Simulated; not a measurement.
# Phonons of V2Mo in the C11b ordering, part 2 of 3

Question: is the lattice of V2Mo in the C11b ordering stable, and if so, what are its coupling constant and resistivity?

DFT PBE, scalar-relativistic, plane waves, PAW.

So far. Step 2 (Relaxation): The largest force is now 0.0028 eV/Å and the largest stress component 0.0037 GPa. Step 3 (Relaxing tightly for phonons): The largest force is now 2.1e-4 eV/Å and the largest stress component 9.6e-4 GPa, small enough for phonons. The relaxed cell has a = 3.047, c = 9.137 Å (conventional setting).

The structure was built from a prototype and need not be the compound's stable phase.

## 4. Phonons by linear response: q 2×2×2, k 6×6×6

Before any scattering is computed, the phonons show whether the structure is a minimum.

input.yaml reads:

```yaml
crystal:
  lattice:
    - [3.0466322438, 0.0, 0.0]
    - [0.0, 3.0466322438, 0.0]
    - [1.5233161219, 1.5233161219, 4.5683762076]
  atoms:
    - { symbol: Mo, position: [0.0, 0.0, 0.0] }
    - { symbol: V, position: [0.6664299703, 0.6664299703, 0.6671400594] }
    - { symbol: V, position: [0.3335700297, 0.3335700297, 0.3328599406] }
kpoints:
  mp_grid: { grid: [6, 6, 6] }
hamiltonian:
  xc: pbe
scf:
  occupations: { method: methfessel_paxton, width: 0.2 }
output:
  eigenvalues: true
phonons:
  method: dfpt
  qmesh: [2, 2, 2]
  temperatures: { t_max: 1000, t_step: 50 }
  qpath:
    path:
      - [[0.0, 0.0, 0.0], [0.5, 0.5, 0.5], [0.5, 0.5, 0.75], [0.5, 0.0, 0.5], [0.0, 0.0, 0.0], [0.0, 0.0, 0.5], [0.4444062, 0.0, 0.7222031]]
      - [[0.5555938, 0.0, 0.2777969], [0.0, 0.0, 0.0]]
      - [[0.5, 0.5, 0.5], [0.5555938, 0.4444062, 0.5]]
      - [[0.4444062, 0.4444062, 0.9444062], [0.0, 0.0, 0.5]]
    npoints: 10
```

Run with:

```console
$ dft run input.yaml --threads 4 --pin off --max-ram 8192MiB --backend cpu --events-out ev --progress --plain --runs-dir out
```

Numbers of over 12 decimals in the logs are rounded to 6 here.

What it wrote:

```text
Warning: phonons: the dynamical matrix that this run interpolates holds no multipole term above the dipole-dipole one, and a site of this crystal is no centre of inversion, so its interpolated transverse optical and acoustic branches and sound speeds can stay off near Gamma, and the density of states and the thermodynamics with them. What a run solves at a wave vector of phonons.qpoints, Gamma apart, where the deck admits one, is free of this, and under fd what a larger phonons.supercell samples
[...]
Crystal: 3 atoms, lattice volume = 42.404 Å³
Basis set: ecut = 420 eV, 787 PW (Γ), exchange–correlation on 72×72×72 points (8 copies of the dense FFT grid, shifted against one another)
Bands: 24, of which v1, the nominal top of the filled ones, is band 20 counted from 1 (19 counted from 0)
Symmetry: 16 space group operations
k-points: 30 of 216
[...]
SCF iter   1: F=—  HF=-10781.098283 eV  |F-HF|=—  |Δ(HF+E_count)|=         —  Δρ=4.83e-3  dr2=4.94e-3  ethr=1.77e-3  ⟨swp⟩=4.1  Hψ=5216  notcnv=0
automatic band count: the SCF goes on with 28 bands, as 24 were too few: they end inside the smearing window of the response
[...]
SCF iter   2: F=—  HF=-10781.098955 eV  |F-HF|=—  |Δ(HF+E_count)|=   6.71e-4  S|Δr|=    0.00e0  Δρ=2.64e-3  dr2=1.70e-3  ethr=1.24e-5  ⟨swp⟩=2.0  Hψ=1265  notcnv=0
[...]
SCF iter   9: F=-10781.098766 eV  HF=-10781.098766 eV  |F-HF|=0.00e0  |Δ(HF+E_count)|=  3.64e-12  S|Δr|=    0.00e0  Δρ=4.99e-8  dr2=1.22e-12  ethr=1.00e-12  ⟨swp⟩=7.2  Hψ=3163  notcnv=0
SCF 1 converged in 9 iterations: F = -10781.098766 eV  dr2 = 1.22e-12
[...]
SCF iter   1: F=—  HF=-10781.098775 eV  |F-HF|=—  |Δ(HF+E_count)|=         —  Δρ=4.92e-7  dr2=1.38e-10  ethr=3.18e-8  ⟨swp⟩=3.0  Hψ=4341  notcnv=0
eigensolver tolerance schedule: the retry pair's looser diagonalisation over-reported the residual by 92152.35 of it (diagonalisation noise at 16.93 of the residual, at the tolerance the schedule requests for it); recorded, not acted on — ethr = c·dr2/N_el stays at c = 1.0e-1
[...]
SCF iter   2: F=—  HF=-10781.098766 eV  |F-HF|=—  |Δ(HF+E_count)|=   8.88e-6  S|Δr|=    0.00e0  Δρ=2.47e-7  dr2=3.03e-11  ethr=1.00e-12  ⟨swp⟩=3.4  Hψ=1701  notcnv=0
[...]
SCF iter   4: F=-10781.098766 eV  HF=-10781.098766 eV  |F-HF|=7.28e-12  |Δ(HF+E_count)|=    0.00e0  S|Δr|=    0.00e0  Δρ=5.90e-8  dr2=2.03e-12  ethr=1.00e-12  ⟨swp⟩=2.0  Hψ=1380  notcnv=0
SCF 2 converged in 4 iterations: F = -10781.098766 eV  dr2 = 2.03e-12
phonons: the bands overlap, so this run is a metal and interpolates without the dipole-dipole term. If the crystal is really an insulator or semiconductor, its LO-TO splitting is missing
NSCF: frozen V_eff on 30 k-points
[...]
DFPT response loops at q = (0, 0, 0) (fractional): preconditioner auto → Kerker (q_TF=auto, 2.702 Å⁻¹) (partly filled bands, converged f_vac=0.000); β = 1.00, the filter's whole step (`scf.mixing.beta` (0.50) is not read by the response loops under this deck's `scf.mixing.preconditioner`; to damp them name `kerker` or `kerker_dos`, under which they read `scf.mixing.beta`, and type it under 1.00, their step now; both keys bind the ground state too); Broyden in place of MSR1
[...]
SCF converged after 9 iterations
Stability not checked: this state was not tested for a lower state beside it, because cold or Methfessel-Paxton smearing, or corrected tetrahedra, fill the levels in a way that the test cannot read (fill_not_monotonic; see scf.lower_state_search)
Free energy (F): -10781.098766 eV
[...]
Internal energy: -10781.098071 eV  (E = F + TS)
E sigma→0 (E₀):  -10781.098593 eV
Entropy (-TS):   -0.000695 eV (-0.232 meV/atom)
Fermi energy:    18.062838 eV
[...]
--- Band table (eV; the first three rows and the last of 30) ---
  k-point 0: bands = [... 16 lower, 16.1997, 18.0976, 18.0976, 18.1189, 19.6477, 19.6477, 19.7122, 19.7122, ... 4 higher]
  k-point 1: bands = [... 16 lower, 16.6720, 18.0597, 18.0597, 18.2175, 18.9586, 18.9586, 20.1688, 20.1745, ... 4 higher]
  k-point 2: bands = [... 16 lower, 17.5893, 17.9744, 17.9744, 18.5048, 18.5357, 18.5357, 19.5262, 19.5498, ... 4 higher]
  k-point 29: bands = [... 16 lower, 16.7748, 16.9143, 17.1071, 18.4738, 19.3730, 20.4278, 20.5326, 20.6284, ... 4 higher]
--- Phonons (Γ-DFPT): 4 representative perturbations + reference (Σ response iterations 13) ---
  ASR residual: 1.590e-4 → 0.000e0 eV/Å²; symmetrization residual: 6.965e-6 eV/Å²
  ASR residual per site (eV/Å²): 2.56e-5 1.59e-4 1.59e-4
  Γ frequencies (cm⁻¹): 0.00 0.00 0.00 217.58 217.58 218.91 218.91 254.41 262.92
--- Phonons (arbitrary-q DFPT): 4 irreducible q on the 2×2×2 mesh ---
  q = [0.0000, 0.0000, 0.0000] (star 1, of the zone-centre solve; hermiticity 1.18e-6, symmetrization 8.36e-13): -0.00 -0.00 0.00 217.58 217.58 218.91 218.91 254.41 262.92
  q = [0.0000, 0.0000, -0.5000] (star 1, 4 solved perturbations in 152 linear systems a pass and spin channel, the states on 46 of 216 k-point pairs; hermiticity 5.56e-7, symmetrization 4.54e-13): -61.50 -61.50 80.04 80.04 190.92 256.27 280.89 280.89 294.99
  q = [0.0000, -0.5000, 0.0000] (star 4, 6 solved perturbations on 68 of 216 k-point pairs; hermiticity 4.08e-7, symmetrization 2.90e-14): 141.78 150.47 171.33 194.48 209.27 221.33 254.59 264.14 270.56
[...]
sum rule: each row above includes the acoustic sum rule's correction from the zone centre's row sums; it moved no ω² by more than (0.92 cm⁻¹)²
  mesh force constants: q→R imaginary residual 1.06e-17; ASR residual 1.590e-4 → 0.000e0 eV/Å²; symmetrization residual 5.329e-15 eV/Å²
  interpolated dispersion: 94 rows × 9 modes
  density of states and harmonic sums: on the 22×22×14 q-mesh, interpolated from the force constants of a 2×2×2 supercell (no non-analytic term)
  largest difference from the sums on the solved wave vectors: F 1.09e-1 eV, S 1.59e-4 and C_V 5.04e-5 eV/K
  zero-point energy: 0.114592 eV/cell   skipped modes (ω ≤ 0): 87, of them read as no rigid motion or as one in doubt: 84 (3.955e-2 modes/cell left out, lowest -61.50 cm⁻¹)   left out of the sums: 4.44e-3 of the cell's modes: C_V's classical limit lies that fraction below 3 k_B per atom; for a crystal, a wire or a layer, F and S can be off by more, and a phonons.interpolated_qmesh denser along its periods is the remedy for the sampling
```

Wall time 33 s (4 threads of Arm Neoverse V2, shared host); peak memory 0.62 GiB; 2.1 min of CPU time.

Reading the cycles: dr2 is the Hartree energy of the density residual (eV), the measure of convergence; HF is the Harris–Foulkes estimate of the energy, which meets the free energy F at convergence.

Numbers from this step:

```yaml
share_of_imaginary_modes_in_the_plain_interpolation_between_solved_wavevectors: 0.0045
highest_frequency_solved_or_plainly_interpolated: 295 cm⁻¹
```

Solved on the 2×2×2 mesh alone; all other wavevectors are interpolated. Phonon branches along the path, in cm⁻¹:

| point | branch 1 | branch 2 | branch 3 | branch 4 | branch 5 | branch 6 | branch 7 | branch 8 | branch 9 |
| --- | --- | --- | --- | --- | --- | --- | --- | --- | --- |
| Γ | 0 | 0 | 0 | 218 | 218 | 219 | 219 | 254 | 263 |
| halfway | 107 | 148 | 175 | 214 | 219 | 234 | 246 | 249 | 253 |
| X | 185 | 205 | 210 | 227 | 234 | 235 | 238 | 250 | 251 |
| halfway | 185 | 206 | 209 | 227 | 234 | 235 | 237 | 250 | 251 |
| P | 185 | 208 | 208 | 227 | 235 | 236 | 236 | 251 | 251 |
| halfway | 166 | 188 | 196 | 215 | 216 | 231 | 250 | 251 | 254 |
| N | 142 | 150 | 171 | 194 | 209 | 221 | 255 | 264 | 271 |
| halfway | 57 | 78 | 164 | 200 | 208 | 234 | 235 | 257 | 268 |
| Γ | 0 | 0 | 0 | 218 | 218 | 219 | 219 | 254 | 263 |
| halfway | -44 | -44 | 130 | 140 | 140 | 257 | 266 | 266 | 280 |
| M | -62 | -62 | 80 | 80 | 191 | 256 | 281 | 281 | 295 |
| halfway | 112 | 115 | 128 | 147 | 185 | 250 | 253 | 266 | 289 |
| S | 149 | 154 | 184 | 205 | 206 | 207 | 240 | 258 | 283 |
| jump to S0 | 149 | 154 | 184 | 205 | 206 | 207 | 240 | 258 | 283 |
| halfway | 55 | 60 | 180 | 208 | 224 | 230 | 231 | 253 | 263 |
| Γ | 0 | 0 | 0 | 218 | 218 | 219 | 219 | 254 | 263 |
| jump to X | 185 | 205 | 210 | 227 | 234 | 235 | 238 | 250 | 251 |
| halfway | 185 | 206 | 209 | 227 | 234 | 235 | 238 | 250 | 250 |
| R | 184 | 208 | 208 | 226 | 232 | 234 | 238 | 249 | 251 |
| jump to G | 184 | 208 | 208 | 226 | 232 | 234 | 238 | 249 | 251 |
| halfway | 156 | 160 | 164 | 166 | 190 | 248 | 252 | 255 | 270 |
| M | -62 | -62 | 80 | 80 | 191 | 256 | 281 | 281 | 295 |

The phonon branches as a text plot (rows in cm⁻¹; labels by their first letter):

```
    288 |                              ********                **
    273 |                  ******    *** ***   **          ******
    258 |*************  ******************************* *** *****
    243 |  ********** ***    *   *          *  * * **  ******
    228 | ***** *********************        ** ****** ****
    213 |************** ************         **************
    198 |      *****   ** ********  *         *****      ***
    184 |       * ****** **  * *        ****** **      **********
    169 |     ** *      * ***   *    * *    **            ***
    154 |    ** *        ****               ***    *        *
    139 |      *           ***        *     ** *             *
    124 |    *                        *    **   *             *
    109 |   * *               *  *     *  **    *   *          *
     94 |   *                 **          **     *            **
     80 |  * *                 **    *  ** *      *  *          *
     65 |  *                    * *       *
     50 |   *                    *        *        *           *
     35 | *                       ***              ** *
     20 |  *                     ***                **
      5 |**                        *                  *
    -10 |                           *
    -24 |                            *
    -39 |                             *                         *
    -54 |                              ***
         Γ         X P      N       Γ   M     S|S    Γ|R|G      M
```

Lowest modes at the softest wavevector of the mesh. The modes at q = (0.000, 0.000, 0.500) (shares of kinetic energy by element, %) (negative means imaginary):

| mode | frequency (cm⁻¹) | Mo % | V % |
| --- | --- | --- | --- |
| 1 | -61.5 | 0 | 100 |
| 2 | -61.5 | 0 | 100 |
| 3 | 80.0 | 79 | 21 |
| 4 | 80.0 | 79 | 21 |
| 5 | 190.9 | 88 | 12 |
| 6 | 256.3 | 0 | 100 |

Displacements in mode 2 (-61.5 cm⁻¹), the largest set to 1, in the home cell:
```
Mo1 0.00 0.00 0.00
V2  1.00 0.59 0.00
V3  1.00 0.59 0.00
```

Displacements in mode 4 (80.0 cm⁻¹), the largest set to 1, in the home cell:
```
Mo1  1.00  0.00  0.00
V2  -0.49  0.00  0.00
V3   0.49  0.00  0.00
```

Among the solved wavevectors the lowest mode, translations apart, is -61.5 cm⁻¹, imaginary.

## 5. Lattice stability: q 2×2×2, k 8×8×8

An imaginary mode on so few k-points may come from the sampling, so the phonons are repeated with another k mesh.

Changes to input.yaml since step 4:

```diff
@@ -10,3 +10,3 @@
 kpoints:
-  mp_grid: { grid: [6, 6, 6] }
+  mp_grid: { grid: [8, 8, 8] }
 hamiltonian:
```

What it wrote:

```text
[...]
Crystal: 3 atoms, lattice volume = 42.404 Å³
Basis set: ecut = 420 eV, 787 PW (Γ), exchange–correlation on 72×72×72 points (8 copies of the dense FFT grid, shifted against one another)
Bands: 24, of which v1, the nominal top of the filled ones, is band 20 counted from 1 (19 counted from 0)
Symmetry: 16 space group operations
k-points: 59 of 512
[...]
SCF iter   1: F=—  HF=-10781.109770 eV  |F-HF|=—  |Δ(HF+E_count)|=         —  Δρ=4.63e-3  dr2=4.67e-3  ethr=1.77e-3  ⟨swp⟩=4.1  Hψ=10289  notcnv=0
[...]
SCF iter   9: F=-10781.110506 eV  HF=-10781.110506 eV  |F-HF|=1.82e-12  |Δ(HF+E_count)|=  3.64e-12  S|Δr|=    0.00e0  Δρ=4.35e-8  dr2=7.48e-13  ethr=1.00e-12  ⟨swp⟩=7.0  Hψ=6101  notcnv=0
SCF 1 converged in 9 iterations: F = -10781.110506 eV  dr2 = 7.48e-13
[...]
SCF iter   4: F=-10781.110506 eV  HF=-10781.110506 eV  |F-HF|=3.64e-12  |Δ(HF+E_count)|=  5.46e-12  S|Δr|=    0.00e0  Δρ=8.91e-8  dr2=5.08e-12  ethr=1.00e-12  ⟨swp⟩=2.0  Hψ=2697  notcnv=0
SCF 2 converged in 4 iterations: F = -10781.110506 eV  dr2 = 5.08e-12
[...]
SCF converged after 9 iterations
[...]
Free energy (F): -10781.110506 eV
[...]
Internal energy: -10781.109359 eV  (E = F + TS)
E sigma→0 (E₀):  -10781.110219 eV
Entropy (-TS):   -0.001146 eV (-0.382 meV/atom)
Fermi energy:    18.063859 eV
[...]
--- Band table (eV; the first three rows and the last of 59) ---
  k-point 0: bands = [... 16 lower, 16.2112, 18.1045, 18.1045, 18.1325, 19.6557, 19.6557, 19.7167, 19.7167, ... 4 higher]
  k-point 1: bands = [... 16 lower, 16.4994, 18.0825, 18.0825, 18.1882, 19.1184, 19.1184, 20.2927, 20.3282, ... 4 higher]
  k-point 2: bands = [... 16 lower, 17.1180, 18.0255, 18.0255, 18.3526, 18.7144, 18.7144, 19.8773, 19.9103, ... 4 higher]
  k-point 58: bands = [... 16 lower, 16.8437, 16.9978, 16.9978, 18.9173, 18.9173, 20.4581, 20.5121, 20.6473, ... 4 higher]
[...]
ASR residual: 1.072e-4 → 0.000e0 eV/Å²; symmetrization residual: 6.917e-6 eV/Å²
  ASR residual per site (eV/Å²): 1.82e-5 1.07e-4 1.07e-4
  Γ frequencies (cm⁻¹): 0.00 0.00 0.00 218.25 218.25 223.14 223.14 260.05 275.18
--- Phonons (arbitrary-q DFPT): 4 irreducible q on the 2×2×2 mesh ---
[...]
interpolated dispersion: 94 rows × 9 modes
[...]
```

Run time: 64 s. Hardware: 4 threads; peak memory 0.85 GiB.

This step gave:

```yaml
zero_point_energy: 0.1153 eV/cell
share_of_imaginary_modes_in_the_plain_interpolation_between_solved_wavevectors: 0.0013
highest_frequency_solved_or_plainly_interpolated: 292.7 cm⁻¹
debye_temperature_second_moment: 397 K
```

Solved on the 2×2×2 mesh alone; all other wavevectors are interpolated. Phonon branches along the path, in cm⁻¹:

| point | branch 1 | branch 2 | branch 3 | branch 4 | branch 5 | branch 6 | branch 7 | branch 8 | branch 9 |
| --- | --- | --- | --- | --- | --- | --- | --- | --- | --- |
| Γ | 0 | 0 | 0 | 218 | 218 | 223 | 223 | 260 | 275 |
| halfway | 106 | 143 | 179 | 215 | 221 | 235 | 248 | 256 | 256 |
| X | 183 | 206 | 207 | 218 | 226 | 236 | 243 | 258 | 262 |
| halfway | 182 | 206 | 207 | 218 | 227 | 234 | 243 | 259 | 261 |
| P | 182 | 206 | 206 | 218 | 231 | 231 | 242 | 260 | 260 |
| halfway | 164 | 188 | 194 | 213 | 218 | 232 | 250 | 254 | 259 |
| N | 137 | 150 | 167 | 192 | 213 | 230 | 255 | 268 | 271 |
| halfway | 53 | 71 | 163 | 203 | 213 | 237 | 238 | 262 | 272 |
| Γ | 0 | 0 | 0 | 218 | 218 | 223 | 223 | 260 | 275 |
| halfway | -30 | -30 | 127 | 148 | 148 | 259 | 265 | 265 | 284 |
| M | 17 | 17 | 82 | 82 | 188 | 252 | 280 | 280 | 293 |
| halfway | 117 | 130 | 137 | 151 | 186 | 247 | 249 | 263 | 288 |
| S | 143 | 153 | 181 | 206 | 208 | 214 | 245 | 260 | 281 |
| jump to S0 | 143 | 153 | 181 | 206 | 208 | 214 | 245 | 260 | 281 |
| halfway | 46 | 52 | 178 | 208 | 227 | 234 | 237 | 258 | 270 |
| Γ | 0 | 0 | 0 | 218 | 218 | 223 | 223 | 260 | 275 |
| jump to X | 183 | 206 | 207 | 218 | 226 | 236 | 243 | 258 | 262 |
| halfway | 182 | 206 | 207 | 218 | 225 | 236 | 242 | 257 | 262 |
| R | 181 | 206 | 207 | 217 | 224 | 236 | 241 | 256 | 262 |
| jump to G | 181 | 206 | 207 | 217 | 224 | 236 | 241 | 256 | 262 |
| halfway | 159 | 163 | 166 | 168 | 197 | 244 | 251 | 251 | 271 |
| M | 17 | 17 | 82 | 82 | 188 | 252 | 280 | 280 | 293 |

The phonon branches as a text plot (rows in cm⁻¹; labels by their first letter):

```
    286 |                             *********                **
    272 |****              *********** *****   ********   *******
    259 |*** **************** ***********  * *************   *
    246 |   **********  *    *   *   *   ****    *     **********
    232 | ***************************       ********** ****
    219 |******** *************** **           *********** *
    205 |      ************   ***** *        **** *    ****
    192 |        *      ** *** *        ******* **       ********
    178 |     * ******** **  *       *         *       *** *
    165 |      **       * ***   *      *    *             ***
    151 |    *           ****         *     ***    *         *
    138 |     **           ***             *   *             *
    124 |    *                        *     *  *              *
    111 |   * *                        *  **    *   *         **
     97 |   *                 *  *        *      *             *
     84 |  *                   *     *  ***      *   *         **
     70 |    *                 ** *               *
     57 |  *                    *
     43 | * *                    *                    *         *
     30 | *                       ***    *         *
     16 |  *                     * *                **
      3 |**                       **    *            **
    -11 |                           *
    -24 |                            ***
         Γ         X P      N       Γ   M     S|S    Γ|R|G      M
```

Lowest modes at the softest wavevector of the mesh. The modes at q = (0.000, 0.000, 0.500) (shares of kinetic energy by element, %):

| mode | frequency (cm⁻¹) | Mo % | V % |
| --- | --- | --- | --- |
| 1 | 17.1 | 0 | 100 |
| 2 | 17.1 | 0 | 100 |
| 3 | 82.3 | 80 | 20 |
| 4 | 82.3 | 80 | 20 |
| 5 | 188.4 | 91 | 9 |
| 6 | 252.4 | 0 | 100 |

Displacements in mode 1 (17.1 cm⁻¹), the largest set to 1, in the home cell:
```
Mo1  0.00  0.00  0.00
V2   1.00 -0.23  0.00
V3   1.00 -0.23  0.00
```

Displacements in mode 5 (188.4 cm⁻¹), the largest set to 1, in the home cell:
```
Mo1  0.00  0.00  1.00
V2   0.00  0.00 -0.31
V3   0.00  0.00  0.31
```

The modes has structure finer than the step of the table below, so its rows give means over 10 cm⁻¹, whole bins alone (the curve runs from -40.7 to 311 cm⁻¹). Peaks (cm⁻¹: height): Mo 171.8: 0.0255, 202.8: 0.0341, 260.4: 0.0146; V 233.8: 0.0759, 260.4: 0.0800.

Phonopy on the run's constants, 19x19x13 mesh, Gaussian sigma 2.5 cm⁻¹. The modes by wavenumber; means over each step; values in 1/cm⁻¹/cell:

| wavenumber (cm⁻¹) | Mo | V |
| --- | --- | --- |
| -30 | 1.0e-4 | 1.7e-4 |
| -20 | 2.3e-4 | 3.4e-4 |
| -10 | 1.3e-4 | 1.7e-4 |
| 0 | 1.0e-4 | 1.1e-4 |
| 10 | 4.0e-4 | 5.1e-4 |
| 20 | 6.3e-4 | 9.0e-4 |
| 30 | 0.00131 | 0.00177 |
| 40 | 0.00181 | 0.00239 |
| 50 | 0.00149 | 0.00197 |
| 60 | 0.00206 | 0.00243 |
| 70 | 0.00319 | 0.00422 |
| 80 | 0.00358 | 0.00400 |
| 90 | 0.00401 | 0.00391 |
| 100 | 0.00529 | 0.00522 |
| 110 | 0.00764 | 0.00684 |
| 120 | 0.00788 | 0.00611 |
| 130 | 0.0111 | 0.00773 |
| 140 | 0.0157 | 0.00900 |
| 150 | 0.0203 | 0.00931 |
| 160 | 0.0209 | 0.00827 |
| 170 | 0.0233 | 0.0112 |
| 180 | 0.0207 | 0.0138 |
| 190 | 0.0200 | 0.0216 |
| 200 | 0.0298 | 0.0352 |
| 210 | 0.0224 | 0.0475 |
| 220 | 0.0121 | 0.0572 |
| 230 | 0.0109 | 0.0670 |
| 240 | 0.0127 | 0.0655 |
| 250 | 0.0125 | 0.0577 |
| 260 | 0.0140 | 0.0732 |
| 270 | 0.00837 | 0.0465 |
| 280 | 0.00433 | 0.0231 |
| 290 | 9.6e-4 | 0.00488 |
| 300 | 5.1e-6 | 4.2e-5 |

No LO-TO term; unit eigenvectors of the mass-weighted matrix. The modes at Γ (shares of kinetic energy by element, %):

| mode | frequency (cm⁻¹) | symmetry | Mo % | V % |
| --- | --- | --- | --- | --- |
| 1 | 0.0 | unnamed | 49 | 51 |
| 2 | 0.0 | unnamed | 49 | 51 |
| 3 | 0.0 | unnamed | 49 | 51 |
| 4 | 218.2 | Eu | 52 | 48 |
| 5 | 218.2 | Eu | 52 | 48 |
| 6 | 223.1 | Eg | 0 | 100 |
| 7 | 223.1 | Eg | 0 | 100 |
| 8 | 260.0 | A2u | 52 | 48 |
| 9 | 275.2 | A1g | 0 | 100 |

Displacements in mode 5 (218.2 cm⁻¹), the largest set to 1:
```
Mo1  1.00  0.00  0.00
V2  -0.94  0.00  0.00
V3  -0.94  0.00  0.00
```

Displacements in mode 9 (275.2 cm⁻¹), the largest set to 1:
```
Mo1  0.00  0.00  0.00
V2   0.00  0.00  1.00
V3   0.00  0.00 -1.00
```

Among the solved wavevectors the lowest mode, translations apart, is 17.1 cm⁻¹, so these are real on this k mesh.

(Continued in part 3 of 3.)

[Logs are printed without paths, hosts, clocks, repeated set-up lines and the standing remarks that a program may print on its own settings, such as how far it seeks lower states.]

[Hosts, paths, dates, database ids (printed as entryN), source tags and the programs' standing remarks are cut or masked in the printed files.]
